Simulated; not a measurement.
# InS (GaSe type monolayer): the gap up the ladder of methods

Wanted: a ladder of band gaps for InS (GaSe type monolayer), cheapest first.

Main program and level: unnamed code; density functionals, hybrids and G0W0, plane waves, PAW.

## 1. The starting structure

The cell holds 4 atoms: 2 In and 2 S. Its edges and angles: a = 3.875 Å, b = 3.875 Å, c = 33.600 Å, α = 90.0°, β = 90.0°, γ = 120.0°. Vacuum lies along c.

The structure was relaxed with PBE-D3(BJ). At the settings of the band run the largest force is still 0.07 eV/Å. The runs that relaxed it are not among those shown. The Coulomb interaction is cut off across the vacuum.

## 2. PBE on the 6×6×1 mesh

The cheap functional maps the bands first; the places of the edges decide which points the dearer methods must see.

This step: DFT, PBE, plane waves, PAW; PAW set soft_1.

input.yaml

```yaml
crystal:
  lattice:
    - [3.8746900943, 0.0, 0.0]
    - [-1.9373450472, 3.3555800535, 0.0]
    - [0.0, 0.0, 33.6]
  atoms:
    - { symbol: In, position: [0.3333333333, 0.6666666667, 0.5416468838] }
    - { symbol: In, position: [0.3333333333, 0.6666666667, 0.4583531162] }
    - { symbol: S, position: [0.6666666667, 0.3333333333, 0.5771880824] }
    - { symbol: S, position: [0.6666666667, 0.3333333333, 0.4228119176] }
  periodic: [true, true, false]
kpoints:
  mp_grid: { grid: [6, 6, 1] }
  band_path:
    path:
      - [0, 0, 0]
      - [0.5, 0, 0]
      - [0.3333333333333, 0.3333333333333, 0]
      - [0, 0, 0]
    npoints: 10
hamiltonian:
  xc: pbe
  pseudopotentials: { kind: paw, paw: { folder: soft_1 } }
scf:
  occupations: { method: fermi_dirac, width: 0.02 }
  n_extra_bands: 5
output:
  eigenvalues: true
  forces: true
  stress: true
  write_density: true
  write_potential: true
  elf: true
  volumetric_format: npy
```

On the command line:

```console
$ dft run input.yaml --threads 8 --pin off --max-ram 17510MiB --backend cpu --events-out ev --progress --plain --runs-dir out
```

Numbers of over 12 decimals in the logs are rounded to 6 here.

The log of the run:

```text
scf.n_extra_bands = 5 over 19 filled bands (N_el = 38.0): the run solves 24 bands
Engine: dft, aarch64-unknown-linux-gnu
Pseudopotentials: kind: paw
Pseudopotential: In, paw, valence charge 13, recommended cutoff 420 eV (normal), soft_1/In.paw
Pseudopotential: S, paw, valence charge 6, recommended cutoff 420 eV (normal), soft_1/S.paw
Functional definition: PBE
  parameter kappa = 0.804
  parameter beta = 0.066725
  exchange = pbe_x(kappa = kappa, mu = beta*pi^2/3)
  correlation = pbe_c(beta = beta)
Crystal: 4 atoms, lattice volume = 436.862 Å³
Basis set: ecut = 420 eV, 8657 PW (Γ), exchange–correlation on 54×54×450 points (8 copies of the dense FFT grid, shifted against one another)
Bands: 24, of which v1, the nominal top of the filled ones, is band 19 counted from 1 (18 counted from 0)
Symmetry: 12 space group operations
Space group: P-6m2 (ITA 187), of the structure as read, at distance tolerance 7.6e-5 Å
k-points: 7 of 36 (time reversal used)
Non-local potential: In, projectors of the file, l = 0: 2, l = 1: 2, l = 2: 2, l = 3: 1
Non-local potential: S, projectors of the file, l = 0: 2, l = 1: 2, l = 2: 1
PAW form: soft (Blöchl's): semilocal exchange-correlation on the pseudo side does not see the compensation charge
PAW one-centre angular grid: In, 590 points (default); XC on 64 Gauss nodes
PAW one-centre angular grid: S, 110 points (default); XC on 64 Gauss nodes
Initial density: superposition of atomic densities (neutral atoms: chi_scale 0, normalization atom)
Initial wavefunctions: pseudopotential atomic-orbital guess
Functional: x = pbe(κ = 0.804, μ = 0.219515), c = pbe(β = 0.066725)
SCF iter   1: F=—  HF=-13002.891368 eV  |F-HF|=—  |Δ(HF+E_count)|=         —  Δρ=1.90e-2  dr2=3.37e0  ethr=3.10e-3  ⟨swp⟩=17.7  Hψ=1475  notcnv=0
preconditioner: auto → Resta (q_TF=auto, 1.816 Å⁻¹)  ε∞=1.7  [insulator: Δε(μ)=2.037 eV  Ē_g=13.421 eV  σ=0.020 eV  W_gap=1.00  n_scr=18 (ndim 8)  ℏωp=11.0 eV  f_vac=0.729  D(μ)=0.00/eV (n_scr^D=0)  ε∞_Penn≈1.7  vacuum switching on, ρ_ref=1.3e-2 e/Å³]
SCF iter   2: F=—  HF=-13002.231938 eV  |F-HF|=—  |Δ(HF+E_count)|=   6.59e-1  Δρ=1.01e-2  dr2=1.08e0  ethr=3.10e-3  ⟨swp⟩=5.0  Hψ=503  notcnv=0  defer=7
SCF iter   3: F=—  HF=-13002.077143 eV  |F-HF|=—  |Δ(HF+E_count)|=   1.55e-1  Δρ=5.15e-3  dr2=1.36e-1  ethr=2.84e-3  ⟨swp⟩=4.4  Hψ=382  notcnv=0  defer=7
SCF iter   4: F=—  HF=-13002.065565 eV  |F-HF|=—  |Δ(HF+E_count)|=   1.16e-2  Δρ=1.99e-3  dr2=1.39e-2  ethr=3.57e-4  ⟨swp⟩=3.7  Hψ=379  notcnv=0  defer=7
SCF iter   5: F=—  HF=-13002.066369 eV  |F-HF|=—  |Δ(HF+E_count)|=   8.04e-4  Δρ=2.80e-4  dr2=3.56e-4  ethr=3.65e-5  ⟨swp⟩=2.9  Hψ=298  notcnv=0  defer=7
SCF iter   6: F=—  HF=-13002.066536 eV  |F-HF|=—  |Δ(HF+E_count)|=   1.67e-4  Δρ=5.66e-5  dr2=1.78e-5  ethr=9.38e-7  ⟨swp⟩=3.3  Hψ=414  notcnv=0  defer=7
SCF iter   7: F=—  HF=-13002.066534 eV  |F-HF|=—  |Δ(HF+E_count)|=   1.81e-6  Δρ=1.13e-5  dr2=1.20e-6  ethr=4.69e-8  ⟨swp⟩=3.1  Hψ=359  notcnv=0  defer=6
SCF iter   8: F=-13002.066535 eV  HF=-13002.066535 eV  |F-HF|=1.20e-8  |Δ(HF+E_count)|=   1.02e-6  Δρ=2.90e-6  dr2=4.25e-8  ethr=2.63e-10  ⟨swp⟩=22.9  Hψ=2213  notcnv=0
SCF 1 converged in 8 iterations: F = -13002.066535 eV  dr2 = 4.25e-8
[...]
NSCF: frozen V_eff on 31 k-points
SCF converged after 8 iterations
Free energy (F): -13002.066535 eV
Harris-Foulkes:  -13002.066535 eV  (|F-HF|=1.20e-8)
Internal energy: -13002.066535 eV  (E = F + TS)
E sigma→0 (E₀):  -13002.066535 eV
Fermi energy:    -5.460653 eV
--- Per-component energies (eV) ---
  E_band       = -596.263136
  E_kinetic    = 646.663232
  E_local      = -64767.047558  (includes V_loc(G=0)·N_el)
  E_nonlocal   = 723.579210
  E_hartree    = 31858.869868
  E_xc         = -462.026389
  E_vxc        = -341.957670  (∫ρ·V_xc dr)
  E_paw        = -9636.849216  (= ΣΔE_a)
  E_vpaw       = -575.259564  (= ΣTr[D̂ρ^β])
  E_aug_tail   = 0.000293  (compensation charges beyond the density's cutoff)
  E_ewald      = 28634.744024
  E_smearing   = -0.000000  (= −TS)
  E_closure    = -0.000000  (closes the sum)
  Σ components = -13002.066535   (vs F -13002.066535, Δ=0.00e0)
--- Forces (eV/Å), atoms counted from 1 ---
  atom   1  In    -0.00000000     0.00000000     0.06019786
  atom   2  In    -0.00000000     0.00000000    -0.06019786
  atom   3  S      0.00000000    -0.00000000     0.06729992
  atom   4  S      0.00000000    -0.00000000    -0.06729992
  max |Σ_I F_I| component: 6.48e-17 eV/Å
--- 2D stress c σ (N/m, compression-positive) ---
        1.123929       0.000000       0.000000
        0.000000       1.123929       0.000000
        0.000000       0.000000       0.000000
  P = ½ c Tr σ = 1.1239 N/m
--- Band table (eV; the first three rows and the last of 7) ---
  k-point 0: bands = [... 15 lower, -7.1194, -7.0579, -7.0579, -6.4926, -4.5501, -3.1141, -0.7843, -0.7843, ... 1 higher]
  k-point 1: bands = [... 15 lower, -7.9813, -7.4052, -7.3134, -6.4074, -3.7010, -2.4524, -1.6392, -0.6910, ... 1 higher]
  k-point 2: bands = [... 15 lower, -8.1856, -7.9009, -7.7603, -6.6648, -3.6524, -3.4159, -1.6145, -1.1933, ... 1 higher]
  k-point 6: bands = [... 15 lower, -9.3508, -8.1884, -7.7792, -7.2946, -3.6757, -2.8666, -2.1400, -1.0937, ... 1 higher]
```

Wall time 3.2 s (8 threads of Arm Neoverse V2, shared host); peak memory 0.84 GiB; 22 s of CPU time.

Numbers from this step:

| Quantity | Value |
| --- | --- |
| filled bands | 19 |
| gap | 1.854 eV |
| valence top at | k = (0.100, 0.100, 0.000) |
| conduction bottom at | Γ |
| least direct gap | 1.942 eV |
| cell height | 33.6 Å |
| thickness between outer atoms | 5.187 Å |
| ionisation potential (top face) | 6.404 eV |
| electron affinity (top face) | 4.550 eV |

The gap is indirect, with the least direct gap 0.09 eV higher.

## 3. PBE+SOC on the 6×6×1 mesh

Spin-orbit coupling can split or shift the edges; a non-collinear run measures by how much.

This step: DFT, PBE with spin-orbit coupling, plane waves, PAW; PAW set soft_1.

input.yaml

```yaml
crystal:
  lattice:
    - [3.8746900943, 0.0, 0.0]
    - [-1.9373450472, 3.3555800535, 0.0]
    - [0.0, 0.0, 33.6]
  atoms:
    - { symbol: In, position: [0.3333333333, 0.6666666667, 0.5416468838] }
    - { symbol: In, position: [0.3333333333, 0.6666666667, 0.4583531162] }
    - { symbol: S, position: [0.6666666667, 0.3333333333, 0.5771880824] }
    - { symbol: S, position: [0.6666666667, 0.3333333333, 0.4228119176] }
  periodic: [true, true, false]
kpoints:
  mp_grid: { grid: [6, 6, 1] }
  band_path:
    path:
      - [0.0, 0.0, 0.0]
      - [0.5, 0.0, 0.0]
      - [0.3333333333, 0.3333333333, 0.0]
      - [0.1, 0.1, 0.0]
    npoints: 1
hamiltonian:
  xc: pbe
  pseudopotentials: { kind: paw_fr, paw: { folder: soft_1 } }
scf:
  occupations: { method: fixed }
  n_extra_bands: 10
magnetization:
  noncollinear: true
  spin_orbit: true
output:
  eigenvalues: true
  forces: true
  stress: true
```

The log of the run:

```text
[...]
non-collinear run that drives no moment, with spin-orbit: no starting moment large enough to seed its density (crystal.atoms[].spin), no starting occupations that ask for one, no magnetisation constraint and no magnetic field, so the semilocal B_xc is pinned to zero
Crystal: 4 atoms, lattice volume = 436.862 Å³
Basis set: ecut = 420 eV, 8657 PW (Γ), exchange–correlation on 54×54×450 points (8 copies of the dense FFT grid, shifted against one another)
Bands: 48, of which v1, the nominal top of the filled ones, is band 38 counted from 1 (37 counted from 0)
Symmetry: 12 space group operations + 12 with time reversal
[...]
k-points: 7 of 36 (time reversal used)
Projection manifold: j_resolved (fully-relativistic pseudo-atomic orbitals)
[...]
atom   1  In    -0.00000000     0.00000000     0.05619074
  atom   2  In    -0.00000000     0.00000000    -0.05619074
  atom   3  S      0.00000000    -0.00000000     0.06085757
  atom   4  S      0.00000000    -0.00000000    -0.06085757
  max |Σ_I F_I| component: 7.40e-17 eV/Å
--- 2D stress c σ (N/m, compression-positive) ---
        1.078582       0.000000       0.000000
        0.000000       1.078582       0.000000
        0.000000       0.000000       0.000000
  P = ½ c Tr σ = 1.0786 N/m
--- Band table (eV; the first three rows and the last of 7) ---
  k-point 0: bands = [... 34 lower, -7.0197, -7.0197, -6.4863, -6.4863, -4.5462, -4.5462, -3.1237, -3.1237, ... 6 higher]
  k-point 1: bands = [... 34 lower, -7.3140, -7.3140, -6.4049, -6.4049, -3.6967, -3.6967, -2.4646, -2.4646, ... 6 higher]
  k-point 2: bands = [... 34 lower, -7.7612, -7.7612, -6.6627, -6.6627, -3.6529, -3.6529, -3.4109, -3.4109, ... 6 higher]
  k-point 6: bands = [... 34 lower, -7.8019, -7.7608, -7.3022, -7.2829, -3.7105, -3.6323, -2.8767, -2.8465, ... 6 higher]
  ° read free of the cell's end (the report's vacuum.weakly_bound_levels)
[key lines of the parts left out:]
SCF converged after 9 iterations
Magnetization: |M| = 0.0000 μB,  M = (+0.0000, +0.0000, +0.0000) μB
Free energy (F): -13005.914398 eV
Fermi energy:    -6.404863 eV
```

It took 9.9 s on 8 threads; peak memory 2.3 GiB.

Numbers from this step:

* gap: 1.854 eV
* valence top at: k = (0.100, 0.100, 0.000)
* conduction bottom at: Γ
* least direct gap: 1.940 eV
* cell height: 33.6 Å
* thickness between outer atoms: 5.187 Å
* ionisation potential (top face): 6.400 eV
* electron affinity (top face): 4.546 eV

The gap is that of PBE.

## 4. HSE06 on the 3×3×1 mesh

HSE06 mixes in a quarter of exact exchange at short range. Exchange couples all pairs of k points, which makes a full band path dear, so levels are read on the mesh and at chosen points.

This step: DFT, HSE06, plane waves, PAW; PAW set soft_1.

Edit input.yaml of step 3 so:

```diff
@@ -12,3 +12,3 @@
 kpoints:
-  mp_grid: { grid: [6, 6, 1] }
+  mp_grid: { grid: [3, 3, 1] }
   band_path:
@@ -21,13 +21,8 @@
 hamiltonian:
-  xc: pbe
-  pseudopotentials: { kind: paw_fr, paw: { folder: soft_1 } }
+  xc: hse06
+  pseudopotentials: { kind: paw, paw: { folder: soft_1 } }
 scf:
   occupations: { method: fixed }
-  n_extra_bands: 10
-magnetization:
-  noncollinear: true
-  spin_orbit: true
+  n_extra_bands: 5
 output:
   eigenvalues: true
-  forces: true
-  stress: true
```

The log of the run:

```text
[...]
exact exchange: scf.exx.singularity resolves to wigner_seitz, which cuts the screened interaction at the faces of the exchange supercell's Wigner-Seitz cell, so that each pair interacts once, at the shortest of its separations (the periodic images that this leaves out come, for a point-like exchange hole, to about 0.001 eV on a filled level). The cut falls within the interaction's reach, and what an exchange supercel [...]
[...]
Internal energy: -13010.894093 eV  (E = F + TS)
E sigma→0 (E₀):  -13010.894093 eV
Fermi energy:    -7.004362 eV
[...]
--- Band table (eV) ---
  k-point 0: bands = [... 15 lower, -7.7803, -7.7133, -7.7133, -7.0044, -4.2038, -2.7307, -0.3376, -0.3376, ... 1 higher]
  k-point 1: bands = [... 15 lower, -8.9508, -8.6279, -8.4794, -7.2205, -3.4524, -3.0003, -1.2659, -0.7927, ... 1 higher]
  k-point 2: bands = [... 15 lower, -10.1834, -8.9774, -8.5330, -7.8734, -3.5600, -2.4116, -1.8884, -0.7073, ... 1 higher]
  the weakly bound empty levels are not read free of the cell's end (exact_exchange)
[key lines of the parts left out:]
Free energy (F): -13010.894093 eV
```

Run time: 22 s. Hardware: 8 threads; peak memory 0.97 GiB.

This step gave:

```yaml
gap: 2.731 eV
valence_top_at: k = (0.100, 0.100, 0.000)
conduction_bottom_at: Γ
least_direct_gap: 2.801 eV
ionisation_potential_top_face: 6.934 eV
electron_affinity_top_face: 4.204 eV
```

The gap stands +0.88 eV against PBE.

## 5. G0W0@PBE, 6×6×1 mesh, 350 empty bands, screening to 50 eV, PAW set soft_1 files

G0W0 replaces the xc potential by the self-energy, built once from these orbitals. Only a window of levels is corrected, while the sums run over the empty bands that the input names. This step takes PAW set soft_1 files.

This step: G0W0 on PBE, plane waves, PAW; PAW set soft_1.

input.yaml

```yaml
crystal:
  lattice:
    - [3.8746900943, 0.0, 0.0]
    - [-1.9373450472, 3.3555800535, 0.0]
    - [0.0, 0.0, 33.6]
  atoms:
    - { symbol: In, position: [0.3333333333, 0.6666666667, 0.5416468838] }
    - { symbol: In, position: [0.3333333333, 0.6666666667, 0.4583531162] }
    - { symbol: S, position: [0.6666666667, 0.3333333333, 0.5771880824] }
    - { symbol: S, position: [0.6666666667, 0.3333333333, 0.4228119176] }
  periodic: [true, true, false]
kpoints:
  mp_grid: { grid: [6, 6, 1] }
hamiltonian:
  xc: pbe
  pseudopotentials: { kind: paw, paw: { folder: soft_1 } }
scf:
  occupations: { method: fixed }
  convergence: { dr2_threshold: 1.0e-10 }
gw:
  n_empty_bands: 350
  ecut_chi: 50.0
  qp_bands: [v2, c2]
  qp_kpoints: band_edges
  screening: { model: contour_deformation }
```

The log of the run:

```text
[...]
Crystal: 4 atoms, lattice volume = 436.862 Å³
Basis set: ecut = 420 eV, 8657 PW (Γ)
Bands: 23, of which v1, the nominal top of the filled ones, is band 19 counted from 1 (18 counted from 0)
[... 1 set-up line as in the run before ...]
[...]
k-points: 7 of 36 (time reversal used)
[...]
1    21     -2.4524    -7.4734    -3.5870   -11.8409  0.7766    -1.6574    -1.6718  root
[...]
6    18     -7.7791   -17.6217     2.6920   -14.3444  0.7101    -8.3779    -8.3645  root
     6    19     -7.2946   -15.1387     1.4157   -13.0699  0.7601    -7.9570    -7.9476  root
     6    20     -3.6757    -7.2372    -2.9823   -10.7410  0.7814    -3.1490    -3.1543  root
     6    21     -2.8666   -10.4528    -3.4774   -15.0048  0.7663    -1.7634    -1.7920  root
[key lines of the parts left out:]
SCF converged after 11 iterations
Free energy (F): -13002.066605 eV
Fermi energy:    -6.407389 eV
```

The job ended after 97 s (8 threads; peak memory 6.2 GiB; 12 min of CPU time).

This step gave:

* bands summed: 369
* plane waves in the screening matrix: 339
* G0W0 gap on the mesh: 3.189 eV
* k of the valence top: 0, 0.1667, 0
* k of the conduction bottom: 0, 0, 0
* starting gap on the mesh: 1.857 eV
* least direct G0W0 gap on the computed points: 3.286 eV

The gap on the mesh goes from 1.86 eV to 3.19 eV, a correction of +1.33 eV. Between the two edge states, bare exchange in place of the xc potential would open the gap by 5.83 eV, and correlation takes back 4.49 eV.

## 6. The ladder

Times are wall times on 8 threads of Arm Neoverse V2, shared host, good to a factor of about two. G0W0 rows are gaps on the mesh, lowered by the amount that the mesh misses the start's edges, a rough step that assumes the same correction there, and left as they are where G0W0 moved an edge. Each GW time includes its own self-consistent start, and the row with a band path holds that path's cost.

```
   level   mesh  empty bands, cutoff  gap (eV)  least direct gap (eV)   time
     PBE  6×6×1                    -      1.85                   1.94  3.2 s
 PBE+SOC  6×6×1                    -      1.85                   1.94  9.9 s
   HSE06  3×3×1                    -      2.73                   2.80   22 s
G0W0@PBE  6×6×1           350, 50 eV      3.19                      -   97 s
```

## 7. Results

```json
{"PBE": "1.85 eV", "PBE+SOC": "1.85 eV", "HSE06": "2.73 eV", "G0W0@PBE": "3.19 eV (369 bands)", "how G0W0 is read": "gap on the mesh, lowered by the amount that the mesh misses the start's edges, a rough step that assumes the same correction there", "known limits": "not at the basis limit; coarse mesh for a sheet; no spin-orbit coupling"}
```

What this shows: No functional comes within 0.25 eV of G0W0@PBE. Of the functionals, HSE06 lies nearest G0W0@PBE (−0.46 eV), at 0.23 times its time. Spin-orbit coupling changes the PBE gap by −0.0001 eV; only rows marked SOC hold it. Bands and cutoff are finite, so the gap is not at the basis limit. The miss can reach some tenths of an eV and take either sign; the mesh is an error of its own. The mesh in the plane is coarse for a sheet; gap and any exciton binding can still move on denser ones.

[Paths, hosts, dates, memory and timing lines, banners, echoed tables and standing remarks are left out of the program output.]

[Logs are printed without paths, hosts, clocks, repeated set-up lines and the standing remarks that a program may print on its own settings, such as how far it seeks lower states.]

[Runs of the session that timed out or met a known fault of the program may be left out.]

[Cells called generated may have been cut or substituted from an entry of the Crystallography Open Database or the Materials Project.]

[Hosts, paths, dates, database ids (printed as entryN), source tags and the programs' standing remarks are cut or masked in the printed files.]
